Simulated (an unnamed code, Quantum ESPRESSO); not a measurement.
# Pb: work function by face, part 4 of 6

Which face of Pb holds its electrons most tightly, and does packing explain the order?

Quantum ESPRESSO 7.5; plane-wave DFT, PBE, GBRV ultrasoft pseudopotentials; geometry and cross-check by the unnamed code with PAW datasets.

So far. Step 6 (Electrostatic potential of (111)): On (111) the work function under LDA lies +0.33 eV from PBE's. Step 7 (Geometry from the unnamed code of (100)): The relaxation lowers the energy by 18 meV an atom. Held were the atoms numbered 3; the forces quoted are those on the free ones.

## Step 10: SCF with pw.x of (100), LDA

Level of this step: plane-wave DFT, LDA, GBRV ultrasoft pseudopotentials (Quantum ESPRESSO 7.5).

The input, 100.lda.in:

```
&control
  prefix = '100.lda'
  outdir = './out'
  pseudo_dir = './pseudo'
  calculation = 'scf'
  tprnfor = .true.
/
&system
  ibrav = 0
  nat = 5
  ntyp = 1
  ecutwfc = 40
  ecutrho = 200
  occupations = 'smearing'
  smearing = 'mv'
  degauss = 0.02
/
&electrons
  conv_thr = 1e-07
  mixing_beta = 0.4
  electron_maxstep = 120
  mixing_mode = 'local-TF'
/
ATOMIC_SPECIES
  Pb  207.2000  pb_lda_v1.uspp.F.UPF
CELL_PARAMETERS angstrom
  3.50017856690000 0.00000000000000 0.00000000000000
  0.00000000000000 3.50017856690000 0.00000000000000
  0.00000000000000 0.00000000000000 25.90000000000000
ATOMIC_POSITIONS crystal
  Pb  0.000000000000 0.000000000000 0.302025550812
  Pb  0.500000000000 0.500000000000 0.394991972407
  Pb  0.000000000000 0.000000000000 0.500000000000
  Pb  0.500000000000 0.500000000000 0.605008026222
  Pb  -0.000000000000 0.000000000000 0.697974447514
K_POINTS automatic
  8 8 1 0 0 0
```

On the command line:

```console
$ OMP_NUM_THREADS=1 mpirun -n 4 pw.x -nk 4 -in 100.lda.in > 100.lda.out
```

Numbers of over 12 decimals in the logs are rounded to 6 here.

Log:

```text
[banner, memory and clock lines left out]
Program PWSCF v.7.5 starts
[...]
Message from routine setup:
[...]
number of electrons       =        70.00
     number of Kohn-Sham states=           42
     kinetic-energy cutoff     =      40.0000  Ry
     charge density cutoff     =     200.0000  Ry
[...]
number of k points=    15  Marzari-Vanderbilt smearing, width (Ry)=  0.0200
[...]
Dense  grid:   102093 G-vectors     FFT dimensions: (  30,  30, 225)
[...]
negative rho (up, down):  7.767E-02 0.000E+00
     Starting wfcs are   45 randomized atomic wfcs
[...]
negative rho (up, down):  7.631E-02 0.000E+00
[...]
estimated scf accuracy    <       0.05962849 Ry
[...]
negative rho (up, down):  7.500E-02 0.000E+00
[...]
estimated scf accuracy    <       0.03705771 Ry
[...]
negative rho (up, down):  7.603E-02 0.000E+00
[...]
estimated scf accuracy    <       0.00230637 Ry
[...]
negative rho (up, down):  7.667E-02 0.000E+00
[...]
estimated scf accuracy    <       0.00204930 Ry
[...]
negative rho (up, down):  7.575E-02 0.000E+00
[...]
estimated scf accuracy    <       0.00092764 Ry
[...]
negative rho (up, down):  7.645E-02 0.000E+00
[...]
estimated scf accuracy    <       0.00029954 Ry
[...]
negative rho (up, down):  7.903E-02 0.000E+00
[...]
estimated scf accuracy    <       0.00011791 Ry
[...]
negative rho (up, down):  8.002E-02 0.000E+00
[...]
estimated scf accuracy    <       0.00001518 Ry
[...]
negative rho (up, down):  7.934E-02 0.000E+00
[...]
estimated scf accuracy    <       0.00000453 Ry
[...]
negative rho (up, down):  7.931E-02 0.000E+00
[...]
estimated scf accuracy    <       0.00000195 Ry
[...]
negative rho (up, down):  7.938E-02 0.000E+00
[...]
the Fermi energy is     3.0592 ev
!    total energy              =    -820.08116113 Ry
     estimated scf accuracy    <       0.00000009 Ry
     smearing contrib. (-TS)   =       0.00103178 Ry
     internal energy E=F+TS    =    -820.08219292 Ry
[...]
one-electron contribution =   -3108.61258888 Ry
     hartree contribution      =    1587.60781252 Ry
     xc contribution           =    -315.33711227 Ry
     ewald contribution        =    1016.25969572 Ry
     convergence has been achieved in  11 iterations
     negative rho (up, down):  7.938E-02 0.000E+00
[...]
Total force =     0.021620     Total SCF correction =     0.002276
[...]
```

Numbers from this step:

```
free energy  : -11157.7726 eV
Fermi energy : 3.059 eV
```

## Step 11: Potential by pp.x of (100)

The input, 100.lda.pot.in:

```
&inputpp
  prefix = '100.lda'
  outdir = './out'
  filplot = '100.lda.pot.dat'
  plot_num = 11
/
```

On the command line:

```console
$ OMP_NUM_THREADS=1 mpirun -n 4 pp.x -in 100.lda.pot.in > 100.lda.pot.out
```

Numbers from this step:

```
work function of the upper face                                       : 4.075 eV
slope of the potential above                                          : 3.46e-4 eV/Å
upper vacuum line continued to the top atoms, over the Fermi level    : 4.073 eV
work function of the lower face                                       : 4.075 eV
slope of the potential below                                          : -2.28e-4 eV/Å
lower vacuum line continued to the bottom atoms, over the Fermi level : 4.074 eV
```

On (100) the work function under LDA lies +0.32 eV from PBE's.

## Step 12: Relaxation with the unnamed code of (110)

Level of this step: plane-wave DFT, PBE, unnamed-code PAW (unnamed code).

System of this step: Pb(110), 7 layers. The cell holds 7 atoms: 7 Pb. Cell: a = 4.950 Å, b = 3.500 Å, c = 26.501 Å, α = 90.0°, β = 90.0°, γ = 90.0°. It derives from Pb. Vacuum lies along c.

The input, input.yaml:

```yaml
crystal:
  lattice:
    - [4.95, 0.0, 0.0]
    - [0.0, 3.5001785669, 0.0]
    - [0.0, 0.0, 26.5005357006]
  atoms:
    - { symbol: Pb, position: [0.0, 0.0, 0.3018806899] }
    - { symbol: Pb, position: [0.5, 0.5, 0.3679204599] }
    - { symbol: Pb, position: [0.0, 0.0, 0.43396023] }
    - { symbol: Pb, position: [0.5, 0.5, 0.5] }
    - { symbol: Pb, position: [0.0, 0.0, 0.56603977] }
    - { symbol: Pb, position: [0.5, 0.5, 0.6320795401] }
    - { symbol: Pb, position: [0.0, 0.0, 0.6981193101] }
kpoints:
  mp_grid: { grid: [6, 8, 1] }
hamiltonian:
  xc: pbe
scf:
  occupations: { method: fermi_dirac, width: 0.1 }
  convergence: { dr2_threshold: 1.0e-08 }
efield:
  axis: 3
  dipole_correction: true
  ramp_position: 0.97
  ramp_width: 0.04
relax:
  f_tol: 0.01
  constraints: [{ sites: [2, 3, 4] }]
output:
  write_potential: true
  write_density: true
  volumetric_format: npy
```

On the command line:

```console
$ dft run input.yaml --threads 4 --pin off --max-ram 8192MiB --backend cpu --events-out ev --progress --plain --runs-dir out
```

Log:

```text
[...]
Crystal: 7 atoms, lattice volume = 459.145 Å³
Basis set: ecut = 420 eV, 8999 PW (Γ), exchange–correlation on 72×48×360 points (8 copies of the dense FFT grid, shifted against one another)
Bands: 59, of which v1, the nominal top of the filled ones, is band 49 counted from 1 (48 counted from 0)
Symmetry: 4 space group operations
k-points: 20 of 48
[...]
SCF iter   1: F=—  HF=-83344.116828 eV  |F-HF|=—  |Δ(HF+E_count)|=         —  Δρ=6.06e-4  dr2=7.75e-3  ethr=1.77e-3  p=0.001 e·Å  D=2.92e-4 V/Å  ΔV_dip=-0.01 eV  dr2_dipole=7.79e-5  V_vac-E_F(+/−)=3.54/3.55 eV  ⟨swp⟩=8.2  Hψ=4809  notcnv=0
[...]
SCF iter   7: F=-83344.120993 eV  HF=-83344.120993 eV  |F-HF|=1.06e-9  |Δ(HF+E_count)|=   1.41e-7  Δρ=7.74e-7  dr2=6.03e-9  ethr=1.02e-11  p=0.000 e·Å  D=9.05e-7 V/Å  ΔV_dip=-0.00 eV  dr2_dipole=5.72e-12  V_vac-E_F(+/−)=3.68/3.68 eV  ⟨swp⟩=7.6  Hψ=8995  notcnv=0
SCF 1 converged in 7 iterations: F = -83344.120993 eV  dr2 = 6.03e-9
[...]
relax step   1: F+E_penalty+E_count = -83344.12099346 eV  Δ(F+E_penalty+E_count) = +0.000e0 eV  max|allowed force component| = 3.537e-1 eV/Å  Δτ_max = 0.0000 Å  (7 SCF iters, accepted)
[...]
SCF iter   7: F=-83344.183146 eV  HF=-83344.183146 eV  |F-HF|=1.46e-9  |Δ(HF+E_count)|=   5.49e-9  Δρ=6.29e-7  dr2=2.82e-9  ethr=1.02e-11  p=0.000 e·Å  D=5.78e-7 V/Å  ΔV_dip=-0.00 eV  dr2_dipole=1.77e-16  V_vac-E_F(+/−)=3.72/3.72 eV  ⟨swp⟩=10.1  Hψ=8630  notcnv=0
SCF 2 converged in 7 iterations: F = -83344.183146 eV  dr2 = 2.82e-9
[...]
relax step   2: F+E_penalty+E_count = -83344.18314591 eV  Δ(F+E_penalty+E_count) = -6.215e-2 eV  max|allowed force component| = 1.143e-1 eV/Å  Δτ_max = 0.0936 Å  (7 SCF iters, accepted)
SCF iter   1: F=—  HF=-83344.194038 eV  |F-HF|=—  |Δ(HF+E_count)|=         —  Δρ=5.49e-4  dr2=2.24e-3  ethr=7.53e-5  p=0.000 e·Å  D=3.01e-7 V/Å  ΔV_dip=-0.00 eV  dr2_dipole=1.04e-10  V_vac-E_F(+/−)=3.73/3.73 eV  ⟨swp⟩=4.2  Hψ=3260  notcnv=0  defer=12
[...]
SCF iter   7: F=-83344.193792 eV  HF=-83344.193792 eV  |F-HF|=3.30e-9  |Δ(HF+E_count)|=   4.32e-9  Δρ=6.97e-7  dr2=4.14e-9  ethr=1.02e-11  p=0.000 e·Å  D=2.95e-7 V/Å  ΔV_dip=-0.00 eV  dr2_dipole=2.82e-14  V_vac-E_F(+/−)=3.72/3.72 eV  ⟨swp⟩=8.2  Hψ=9376  notcnv=0
SCF 3 converged in 7 iterations: F = -83344.193792 eV  dr2 = 4.14e-9
[...]
relax step   3: F+E_penalty+E_count = -83344.19379187 eV  Δ(F+E_penalty+E_count) = -1.065e-2 eV  max|allowed force component| = 1.193e-2 eV/Å  Δτ_max = 0.0602 Å  (7 SCF iters, accepted)
SCF iter   1: F=—  HF=-83344.193881 eV  |F-HF|=—  |Δ(HF+E_count)|=         —  Δρ=8.65e-5  dr2=1.33e-4  ethr=6.10e-7  p=0.000 e·Å  D=3.60e-7 V/Å  ΔV_dip=-0.00 eV  dr2_dipole=1.92e-12  V_vac-E_F(+/−)=3.72/3.72 eV  ⟨swp⟩=3.5  Hψ=2924  notcnv=0  defer=13
[...]
SCF iter   5: F=-83344.193906 eV  HF=-83344.193906 eV  |F-HF|=8.15e-10  |Δ(HF+E_count)|=   5.30e-8  Δρ=7.31e-7  dr2=3.88e-9  ethr=1.02e-11  p=0.000 e·Å  D=3.47e-7 V/Å  ΔV_dip=-0.00 eV  dr2_dipole=6.80e-14  V_vac-E_F(+/−)=3.72/3.72 eV  ⟨swp⟩=9.8  Hψ=8338  notcnv=0
SCF 4 converged in 5 iterations: F = -83344.193906 eV  dr2 = 3.88e-9
relax step   4: F+E_penalty+E_count = -83344.19390595 eV  Δ(F+E_penalty+E_count) = -1.141e-4 eV  max|allowed force component| = 1.266e-3 eV/Å  Δτ_max = 0.0092 Å  (5 SCF iters, accepted)
[...]
SCF converged after 5 iterations
Free energy (F): -83344.193906 eV
[...]
Internal energy: -83344.063855 eV  (E = F + TS)
E sigma→0 (E₀):  -83344.128881 eV
Entropy (-TS):   -0.130051 eV (-18.579 meV/atom)
Fermi energy:    3.069648 eV
Dipole field:    D = 0.000000 V/Å  (p = 0.000000 e·Å, saw-weighted, corrected)
Work function:   Φ+ = 3.7208 eV   Φ− = 3.7208 eV
[...]
--- Forces (eV/Å), atoms counted from 1 ---
  atom   1  Pb     0.00000000     0.00000000     0.00126601
  atom   2  Pb     0.00000000     0.00000000     0.00069192
  atom   3  Pb     0.00000000     0.00000000    -0.21899368
  atom   4  Pb     0.00000000     0.00000000     0.00000000
  atom   5  Pb     0.00000000     0.00000000     0.21899381
  atom   6  Pb     0.00000000     0.00000000    -0.00069189
  atom   7  Pb     0.00000000     0.00000000    -0.00126612
  max |Σ_I F_I| component: 5.54e-8 eV/Å
--- Band table (eV; the first three rows and the last of 20) ---
  k-point 0: bands = [... 45 lower, 1.7523, 1.8067, 2.9672, 3.0076, 3.6328, 4.2990, 5.0298, 5.4098, ... 6 higher]
  k-point 1: bands = [... 45 lower, 1.8466, 2.0251, 2.9898, 3.1433, 3.8089, 3.9443, 4.4791, 4.5632, ... 6 higher]
  k-point 2: bands = [... 45 lower, 1.6954, 1.9831, 2.4326, 2.6579, 3.3472, 3.4577, 3.9708, 4.2940, ... 6 higher]
  k-point 19: bands = [... 45 lower, -0.1809, 0.6828, 0.7036, 1.7315, 2.2422, 2.5095, 3.5030, 3.6986, ... 6 higher]
--- Relaxed structure (4 steps of the walk, 4 accepted, 0 SCFs on fresh bases) ---
  F+E_penalty+E_count = -83344.19390595 eV   max|allowed force component| = 1.266e-3 eV/Å
  atoms:
    - { symbol: Pb, position: [0.0, 0.0, 0.305859] }
    - { symbol: Pb, position: [0.5, 0.5, 0.362805] }
    - { symbol: Pb, position: [0.0, 0.0, 0.433960] }
    - { symbol: Pb, position: [0.5, 0.5, 0.500000] }
    - { symbol: Pb, position: [0.0, 0.0, 0.566040] }
    - { symbol: Pb, position: [0.5, 0.5, 0.637195] }
    - { symbol: Pb, position: [0.0, 0.0, 0.694141] }
```

Run time: 79 s. Hardware: 4 threads; peak memory 1 GiB; 5.2 min of CPU time.

Relaxation path:

```csv
step,energy less that of the first step (eV),largest force component (eV/Å)
1,0.0000,0.3537
2,-0.0622,0.1143
3,-0.0728,0.0119
4,-0.0729,0.0013
```

The atoms that moved most (Å):

```
atom     dx     dy      dz  length
 Pb6  0.000  0.000   0.136   0.136
 Pb2  0.000  0.000  -0.136   0.136
 Pb1  0.000  0.000   0.105   0.105
 Pb7  0.000  0.000  -0.105   0.105
```

Final coordinates:

```cif
data_structure
_symmetry_space_group_name_H-M 'P 1'
_symmetry_Int_Tables_number 1
_cell_length_a 4.9500
_cell_length_b 3.5002
_cell_length_c 26.5005
_cell_angle_alpha 90.000
_cell_angle_beta 90.000
_cell_angle_gamma 90.000
_cell_volume 459.15
loop_
_atom_site_label
_atom_site_type_symbol
_atom_site_fract_x
_atom_site_fract_y
_atom_site_fract_z
_atom_site_occupancy
Pb1 Pb 0.00000 0.00000 0.30586 1
Pb2 Pb 0.50000 0.50000 0.36280 1
Pb3 Pb 0.00000 0.00000 0.43396 1
Pb4 Pb 0.50000 0.50000 0.50000 1
Pb5 Pb 0.00000 0.00000 0.56604 1
Pb6 Pb 0.50000 0.50000 0.63720 1
Pb7 Pb 0.00000 0.00000 0.69414 1
```

The relaxation lowers the energy by 10 meV an atom. Held were the atoms numbered 3, 4 and 5; the forces quoted are those on the free ones.

This step gave:

```
free energy                     : -83344.1939 eV
energy at zero smearing         : -83344.1289 eV
smearing term TS                : 0.1301 eV
Fermi energy                    : 3.070 eV
symmetry operations             : 4
work function of the upper face : 3.721 eV
work function of the lower face : 3.721 eV
dipole along the normal         : 2.94e-7 e·Å
```

(Part 4 of 6 ends here.)

[Logs are printed without paths, hosts, clocks, repeated set-up lines and the standing remarks that a program may print on its own settings, such as how far it seeks lower states.]

[Hosts, paths, dates, database ids (printed as entryN), source tags and the programs' standing remarks are cut or masked in the printed files.]

[Maps of the electrostatic potential energy from the unnamed code leave out the sawtooth potential of an applied field or a dipole correction, so their vacuum need not be flat; planar profiles and work functions include it.]
